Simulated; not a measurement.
# Band gap of Al2Se3 (alpha (ferroelectric) quintuple layer) from density functionals to GW

Wanted: a ladder of band gaps for Al2Se3 (alpha (ferroelectric) quintuple layer), from density functionals to G0W0.

Calculated with an electronic-structure code; density functionals, hybrids and G0W0, plane waves, PAW.

Report form: the programs' logs are mostly left out.

In doubt: masses and optical values from hybrid runs of this build are listed as unsure (step 7), which bears on the screening that GW takes from such a start.

**1. The starting structure**

The cell holds 5 atoms: 3 Se and 2 Al. Its edges and angles: a = 3.790 Å, b = 3.790 Å, c = 35.700 Å, α = 90.0°, β = 90.0°, γ = 120.0°. Vacuum lies along c.

The structure was relaxed with PBE. The runs that relaxed it are not among those shown. The Coulomb interaction is cut off across the vacuum.

The logs state that the PAW files were generated under PBE.

**2. PBE on the 6×6×1 mesh**

Levels along a band path and on the mesh show where this functional puts the band edges.

This step: DFT, PBE, plane waves, PAW; PAW set soft_1.

Contents of input.yaml:

```yaml
crystal:
  lattice:
    - [3.7897032775, 0.0, 0.0]
    - [-1.8948516388, 3.2819793111, 0.0]
    - [0.0, 0.0, 35.7]
  atoms:
    - { symbol: Se, position: [0.0, 0.0, 0.587686756] }
    - { symbol: Al, position: [0.3333333333, 0.6666666667, 0.5559933346] }
    - { symbol: Se, position: [0.3333333333, 0.6666666667, 0.490792555] }
    - { symbol: Al, position: [0.6666666667, 0.3333333333, 0.4464901811] }
    - { symbol: Se, position: [0.0, 0.0, 0.412313244] }
  periodic: [true, true, false]
kpoints:
  mp_grid: { grid: [6, 6, 1] }
  band_path:
    path:
      - [0, 0, 0]
      - [0.5, 0, 0]
      - [0.3333333333333, 0.3333333333333, 0]
      - [0, 0, 0]
    npoints: 10
hamiltonian:
  xc: pbe
  pseudopotentials: { kind: paw, paw: { folder: soft_1 } }
scf:
  occupations: { method: fermi_dirac, width: 0.02 }
  n_extra_bands: 5
output:
  eigenvalues: true
  forces: true
  stress: true
  write_density: true
  write_potential: true
  elf: true
  volumetric_format: npy
```

On the command line:

```sh
dft run input.yaml --threads 4 --pin off --max-ram 17510MiB --backend cpu --events-out ev --progress --plain --runs-dir out
```

Run time: 8.6 s. Hardware: 4 threads of Arm Neoverse V1, shared host; peak memory 0.8 GiB.

Numbers from this step:

```yaml
filled_bands: 27
gap: 1.690 eV
valence_top_at: k = (0.100, 0.000, 0.000)
conduction_bottom_at: M
least_direct_gap: 1.806 eV
cell_height: 35.7 Å
thickness_between_outer_atoms: 6.261 Å
ionisation_potential_top_face: 4.751 eV
electron_affinity_top_face: 3.061 eV
```

Over mesh and path the gap is 1.690 eV, from k = (0.100, 0.000, 0.000) to k = (0.500, 0.000, 0.000). The least direct gap found is 1.806 eV, at k = Γ. On the 6×6×1 mesh alone the same run gives 1.702 eV, so that mesh misses an edge of PBE: 1.702 − 1.690 = +0.012 eV. The program's warnings for this run: xc potential rough in thin density.

**3. PBE+SOC on the 9×9×1 mesh**

This run has two-component orbitals with spin-orbit coupling.

This step: DFT, PBE with spin-orbit coupling, plane waves, PAW; PAW set soft_1.

input.yaml: that of step 2 with these lines changed.

```diff
@@ -13,3 +13,3 @@
 kpoints:
-  mp_grid: { grid: [6, 6, 1] }
+  mp_grid: { grid: [9, 9, 1] }
   band_path:
@@ -23,6 +23,9 @@
   xc: pbe
-  pseudopotentials: { kind: paw, paw: { folder: soft_1 } }
+  pseudopotentials: { kind: paw_fr, paw: { folder: soft_1 } }
 scf:
-  occupations: { method: fermi_dirac, width: 0.02 }
-  n_extra_bands: 5
+  occupations: { method: fixed }
+  n_extra_bands: 10
+magnetization:
+  noncollinear: true
+  spin_orbit: true
 output:
@@ -31,5 +34 @@
   stress: true
-  write_density: true
-  write_potential: true
-  elf: true
-  volumetric_format: npy
```

Elapsed: 87 s, on 4 threads; peak memory 2.4 GiB; 5.6 min of CPU time.

Numbers from this step:

```
filled bands                    : 54
gap                             : 1.639 eV
valence top at                  : Γ
conduction bottom at            : M
least direct gap                : 1.685 eV
cell height                     : 35.7 Å
thickness between outer atoms   : 6.261 Å
ionisation potential (top face) : 4.703 eV
electron affinity (top face)    : 3.064 eV
```

Over mesh and path the gap is 1.639 eV, from k = Γ to k = (0.500, 0.000, 0.000). The least direct gap found is 1.685 eV, at k = Γ. On the 9×9×1 mesh alone the same run gives 1.668 eV, so that mesh misses an edge of PBE+SOC: 1.668 − 1.639 = +0.029 eV. PBE+SOC against PBE: 1.639 − 1.690 = −0.051 eV. The runs also differ in mesh (6×6×1 and 9×9×1), and the valence top lies at another k point, so how much of this comes from spin-orbit coupling alone is not known.

**4. HSE06 on the 6×6×1 mesh**

HSE06 mixes in a quarter of exact exchange at short range.

This step: DFT, HSE06, plane waves, PAW; PAW set soft_1.

Contents of input.yaml:

```yaml
crystal:
  lattice:
    - [3.7897032775, 0.0, 0.0]
    - [-1.8948516388, 3.2819793111, 0.0]
    - [0.0, 0.0, 35.7]
  atoms:
    - { symbol: Se, position: [0.0, 0.0, 0.587686756] }
    - { symbol: Al, position: [0.3333333333, 0.6666666667, 0.5559933346] }
    - { symbol: Se, position: [0.3333333333, 0.6666666667, 0.490792555] }
    - { symbol: Al, position: [0.6666666667, 0.3333333333, 0.4464901811] }
    - { symbol: Se, position: [0.0, 0.0, 0.412313244] }
  periodic: [true, true, false]
kpoints:
  mp_grid: { grid: [6, 6, 1] }
  band_path:
    path:
      - [0.0, 0.0, 0.0]
      - [0.5, 0.0, 0.0]
      - [0.3333333333, 0.3333333333, 0.0]
      - [0.1, 0.0, 0.0]
    npoints: 1
hamiltonian:
  xc: hse06
  pseudopotentials: { kind: paw, paw: { folder: soft_1 } }
scf:
  occupations: { method: fixed }
  n_extra_bands: 5
  convergence: { dr2_threshold: 1.0e-10 }
output:
  eigenvalues: true
  write_density: true
  write_potential: true
  elf: true
  volumetric_format: npy
```

The job ended after 2.6 min (4 threads; peak memory 6.5 GiB; 9.8 min of CPU time).

This step gave:

- gap: 2.399 eV
- valence top at: k = (0.100, 0.000, 0.000)
- conduction bottom at: M
- least direct gap: 2.610 eV
- ionisation potential (top face): 5.199 eV
- electron affinity (top face): 2.800 eV
- exact-exchange fraction: 0.25

Over mesh and listed points the gap is 2.399 eV, from k = (0.100, 0.000, 0.000) to k = (0.500, 0.000, 0.000). The least direct gap found is 2.610 eV, at k = Γ. On the 6×6×1 mesh alone the same run gives 2.417 eV, so that mesh misses an edge of HSE06: 2.417 − 2.399 = +0.018 eV. HSE06 against PBE: 2.399 − 1.690 = +0.709 eV, with the same mesh, files and cutoff, and both edges at the same k points. The program's warnings for this run: metallic iterate; xc potential rough in thin density.

**5. PBE0 on the 6×6×1 mesh**

PBE0 mixes in a quarter of exact exchange at all distances.

This step: DFT, PBE0, plane waves, PAW; PAW set soft_1.

input.yaml: that of step 4 with these lines changed.

```diff
@@ -22,3 +22,3 @@
 hamiltonian:
-  xc: hse06
+  xc: pbe0
   pseudopotentials: { kind: paw, paw: { folder: soft_1 } }
@@ -27,8 +27,3 @@
   n_extra_bands: 5
-  convergence: { dr2_threshold: 1.0e-10 }
 output:
   eigenvalues: true
-  write_density: true
-  write_potential: true
-  elf: true
-  volumetric_format: npy
```

Wall time 2.4 min (4 threads); peak memory 6.5 GiB; 9 min of CPU time.

This step gave:

```yaml
gap: 3.075 eV
valence_top_at: k = (0.100, 0.000, 0.000)
conduction_bottom_at: M
least_direct_gap: 3.271 eV
ionisation_potential_top_face: 5.532 eV
electron_affinity_top_face: 2.457 eV
exact_exchange_fraction: 0.25
```

Over mesh and listed points the gap is 3.075 eV, from k = (0.100, 0.000, 0.000) to k = (0.500, 0.000, 0.000). The least direct gap found is 3.271 eV, at k = Γ. On the 6×6×1 mesh alone the same run gives 3.095 eV, so that mesh misses an edge of PBE0: 3.095 − 3.075 = +0.020 eV. PBE0 against HSE06: 3.075 − 2.399 = +0.676 eV, with the same mesh, files and cutoff, and both edges at the same k points. The program's warnings for this run: metallic iterate.

**6. G0W0@PBE, 6×6×1 mesh, 528 empty bands, screening to 65 eV, PAW set soft_1 files**

G0W0 replaces the xc potential by a self-energy built once from the orbitals of the start. Levels are corrected in the window of bands that the input names, at points of the mesh.

This step: G0W0 on PBE, plane waves, PAW; PAW set soft_1.

input.yaml: that of step 5 with these lines changed.

```diff
@@ -14,11 +14,4 @@
   mp_grid: { grid: [6, 6, 1] }
-  band_path:
-    path:
-      - [0.0, 0.0, 0.0]
-      - [0.5, 0.0, 0.0]
-      - [0.3333333333, 0.3333333333, 0.0]
-      - [0.1, 0.0, 0.0]
-    npoints: 1
 hamiltonian:
-  xc: pbe0
+  xc: pbe
   pseudopotentials: { kind: paw, paw: { folder: soft_1 } }
@@ -26,4 +19,8 @@
   occupations: { method: fixed }
-  n_extra_bands: 5
-output:
-  eigenvalues: true
+  convergence: { dr2_threshold: 1.0e-10 }
+gw:
+  n_empty_bands: 528
+  ecut_chi: 65.0
+  qp_bands: [v2, c2]
+  qp_kpoints: band_edges
+  screening: { model: contour_deformation }
```

Elapsed: 9.8 min, on 4 threads; peak memory 6.3 GiB; 38 min of CPU time.

Numbers from this step:

```
bands summed                                    : 555
plane waves in the screening matrix             : 557
G0W0 gap over the corrected points              : 2.928 eV
k of the valence top                            : 0, 0.1667, 0
k of the conduction bottom                      : 0, -0.5, 0
starting gap on the mesh                        : 1.702 eV
Z at the valence top                            : 0.7607
Z at the conduction bottom                      : 0.7844
least direct G0W0 gap over the corrected points : 3.226 eV
```

Over 6 of 7 irreducible mesh points the G0W0 gap is 2.928 eV, from k = (0.000, 0.167, 0.000) to k = (0.000, -0.500, 0.000). The PBE gap of this run on the mesh is 1.702 eV. The two states that bound the G0W0 gap lie that far apart at the start, so the correction of the gap is 2.928 − 1.702 = +1.226 eV.

**7. G0W0@HSE06, 6×6×1 mesh, 245 empty bands, screening to 39 eV, PAW set soft_1 files**

This step: G0W0 on HSE06, plane waves, PAW; PAW set soft_1.

input.yaml: that of step 6 with these lines changed.

```diff
@@ -15,3 +15,3 @@
 hamiltonian:
-  xc: pbe
+  xc: hse06
   pseudopotentials: { kind: paw, paw: { folder: soft_1 } }
@@ -19,6 +19,5 @@
   occupations: { method: fixed }
-  convergence: { dr2_threshold: 1.0e-10 }
 gw:
-  n_empty_bands: 528
-  ecut_chi: 65.0
+  n_empty_bands: 245
+  ecut_chi: 39.0
   qp_bands: [v2, c2]
```

The job ended after 8.1 min (4 threads; peak memory 6.5 GiB).

This step gave:

- bands summed: 272
- plane waves in the screening matrix: 211
- G0W0 gap over the corrected points: 3.111 eV
- k of the valence top: 0, 0.1667, 0
- k of the conduction bottom: 0, -0.5, 0
- starting gap on the mesh: 2.417 eV
- Z at the valence top: 0.7971
- Z at the conduction bottom: 0.8156
- least direct G0W0 gap over the corrected points: 3.453 eV

Over 6 of 7 irreducible mesh points the G0W0 gap is 3.111 eV, from k = (0.000, 0.167, 0.000) to k = (0.000, -0.500, 0.000). The HSE06 gap of this run on the mesh is 2.417 eV. The two states that bound the G0W0 gap lie that far apart at the start, so the correction of the gap is 3.111 − 2.417 = +0.694 eV. G0W0@HSE06 against G0W0@PBE with 272 bands (a further run, in the table below): 3.111 − 2.800 = +0.311 eV, with the same mesh, files and cutoffs, and both edges at the same k points. The program's warnings for this run: metallic iterate.

**8. The ladder**

Each gap is the least one over the points named; times are wall times on shared hosts, not benchmarks. A G0W0 time includes the run's own self-consistent start. Runs with listed points see these and the mesh alone, so an edge that moves elsewhere is missed. Rows marked * are further runs, not shown as steps, whose inputs differ from the G0W0 step on the same start in the columns given; solver thresholds can differ too. Symmetry makes (0.500, 0.000, 0.000) and (0.000, -0.500, 0.000) one point.

| level | mesh | files, cutoff | bands summed, screening | points | gap (eV) | valence top | conduction bottom | least direct gap (eV) | time |
| --- | --- | --- | --- | --- | --- | --- | --- | --- | --- |
| PBE | 6×6×1 | soft_1 PAW, 420 eV | - | mesh and path | 1.690 | (0.100, 0.000, 0.000) | (0.500, 0.000, 0.000) | 1.806 | 8.6 s |
| PBE+SOC | 9×9×1 | soft_1 PAW, 420 eV | - | mesh and path | 1.639 | Γ | (0.500, 0.000, 0.000) | 1.685 | 87 s |
| HSE06 | 6×6×1 | soft_1 PAW, 420 eV | - | mesh and listed points | 2.399 | (0.100, 0.000, 0.000) | (0.500, 0.000, 0.000) | 2.610 | 2.6 min |
| PBE0 | 6×6×1 | soft_1 PAW, 420 eV | - | mesh and listed points | 3.075 | (0.100, 0.000, 0.000) | (0.500, 0.000, 0.000) | 3.271 | 2.4 min |
| G0W0@PBE* | 6×6×1 | soft_1 PAW, 420 eV | 113, 19.5 eV | 6 of 7 irreducible mesh points | 2.797 | (0.000, 0.167, 0.000) | (0.000, -0.500, 0.000) | 3.106 | 38 s |
| G0W0@PBE* | 6×6×1 | soft_1 PAW, 420 eV | 272, 39 eV | 6 of 7 irreducible mesh points | 2.800 | (0.000, 0.167, 0.000) | (0.000, -0.500, 0.000) | 3.098 | 2 min |
| G0W0@PBE | 6×6×1 | soft_1 PAW, 420 eV | 555, 65 eV | 6 of 7 irreducible mesh points | 2.928 | (0.000, 0.167, 0.000) | (0.000, -0.500, 0.000) | 3.226 | 9.8 min |
| G0W0@PBE* | 9×9×1 | soft_1 PAW, 420 eV | 272, 39 eV | all 12 irreducible mesh points | 2.849 | (0.000, 0.111, 0.000) | (0.000, 0.444, 0.000) | 3.123 | 7 min |
| G0W0@PBE* | 3×3×1 | soft_1 PAW, 420 eV | 272, 39 eV | all 3 irreducible mesh points | 2.774 | Γ | Γ | 2.774 | 32 s |
| G0W0@HSE06 | 6×6×1 | soft_1 PAW, 420 eV | 272, 39 eV | 6 of 7 irreducible mesh points | 3.111 | (0.000, 0.167, 0.000) | (0.000, -0.500, 0.000) | 3.453 | 8.1 min |

**9. Results**

| Item | Value |
| --- | --- |
| PBE, over mesh and path | 1.690 eV |
| PBE+SOC, over mesh and path | 1.639 eV |
| HSE06, over mesh and listed points | 2.399 eV |
| PBE0, over mesh and listed points | 3.075 eV |
| G0W0@PBE (555 bands, 6×6×1), over 6 of 7 irreducible mesh points | 2.928 eV |
| G0W0@HSE06, over 6 of 7 irreducible mesh points | 3.111 eV |
| known limits | finite bands, screening cutoff and k mesh; no spin-orbit coupling in G0W0; screening cutoff under 40 eV in some runs; crude mesh |

**Reading.** The rows run from 1.639 eV (PBE+SOC) to 3.111 eV (G0W0@HSE06). They differ in mesh, bands and screening cutoff of G0W0 and the points over which the gap was sought as well as in level, so only pairs that share these are like for like. HSE06 against PBE: 2.399 − 1.690 = +0.709 eV, with the same mesh, files and cutoff, and both edges at the same k points. PBE0 against HSE06: 3.075 − 2.399 = +0.676 eV, with the same mesh, files and cutoff, and both edges at the same k points. G0W0@HSE06 against G0W0@PBE with 272 bands: 3.111 − 2.800 = +0.311 eV, with the same mesh, files and cutoffs, and both edges at the same k points. G0W0@PBE (555 bands, 6×6×1) moves the gap of its own start on the mesh by 2.928 − 1.702 = +1.226 eV, between the same two levels. Over mesh and path, PBE puts the valence top at k = (0.100, 0.000, 0.000), where no G0W0 correction was computed. The G0W0 gap over the whole zone is therefore not known from this run; at its settings it can only be equal to or under the 2.928 eV found, and no correction is carried over from another point. For the start itself the gap is 1.690 eV over mesh and path and 1.702 eV on the mesh of the G0W0 run. G0W0@HSE06 moves the gap of its own start on the mesh by 3.111 − 2.417 = +0.694 eV, between the same two levels. Over mesh and listed points, HSE06 puts the valence top at k = (0.100, 0.000, 0.000), where no G0W0 correction was computed. The G0W0 gap over the whole zone is therefore not known from this run; at its settings it can only be equal to or under the 3.111 eV found, and no correction is carried over from another point. For the start itself the gap is 2.399 eV over mesh and listed points and 2.417 eV on the mesh of the G0W0 run. What spin-orbit coupling does to the G0W0 levels was not computed, so no sum with the G0W0 gap is formed. For G0W0@PBE: from 113 bands and 19.5 eV to 555 bands and 65 eV the gap moves by 2.928 − 2.797 = +0.131 eV (rung by rung 2.797, 2.800, 2.928 eV); bands and screening cutoff rise together, so their parts are not told apart. A line in one over the bands through the two highest rungs gives 2.928 + (2.928 − 2.800) × 272 / (555 − 272) = 3.051 eV, and through the pair below 2.800 + (2.800 − 2.797) × 113 / (272 − 113) = 2.802 eV. The two differ by 0.249 eV, not under the 0.030 eV asked, so the law does not hold well over these rungs and the limit is not known. The other G0W0 rows are shown at one basis each (272 bands), so their distance from the limit is not known here. With the 9×9×1 mesh in place of the 6×6×1 mesh and all else as in the G0W0@PBE row with 272 bands, the gap differs by 2.849 − 2.800 = +0.049 eV, and that of the start by 1.722 − 1.702 = +0.020 eV; an edge lies at another k point, so this need not be the shift of one pair of states. With the 3×3×1 mesh in place of the 6×6×1 mesh and all else as in the G0W0@PBE row with 272 bands, the gap differs by 2.774 − 2.800 = −0.026 eV, and that of the start by 1.794 − 1.702 = +0.092 eV; an edge lies at another k point, so this need not be the shift of one pair of states. For G0W0@HSE06: the program's warnings for this run: metallic iterate. The G0W0 runs are scalar-relativistic. G0W0 is shown with one set of atomic data (soft_1 PAW), so the error from the files is not known here. A screening cutoff under 40 eV is crude: G0W0@HSE06 with 272 bands at 39 eV, G0W0@PBE with 113 bands at 19.5 eV and G0W0@PBE with 272 bands at 39 eV. The 3×3×1 mesh is crude for this cell: the images of its supercell lie only 11 Å apart. Failed or unusable runs of this series, left out of the table: G0W0@PBE (6×6×1 mesh, soft_1 PAW files, 420 eV, 970 empty bands) reached its time limit after 25 min.

[Paths, hosts, dates, memory and timing lines, banners, echoed tables and standing remarks are left out of the program output.]

[Logs are printed without paths, hosts, clocks, repeated set-up lines and the standing remarks that a program may print on its own settings, such as how far it seeks lower states.]

[Runs of the session that timed out or met a known fault of the program may be left out.]

[Cells called generated may have been cut or substituted from an entry of the Crystallography Open Database or the Materials Project.]

[Hosts, paths, dates, database ids (printed as entryN), source tags and the programs' standing remarks are cut or masked in the printed files.]
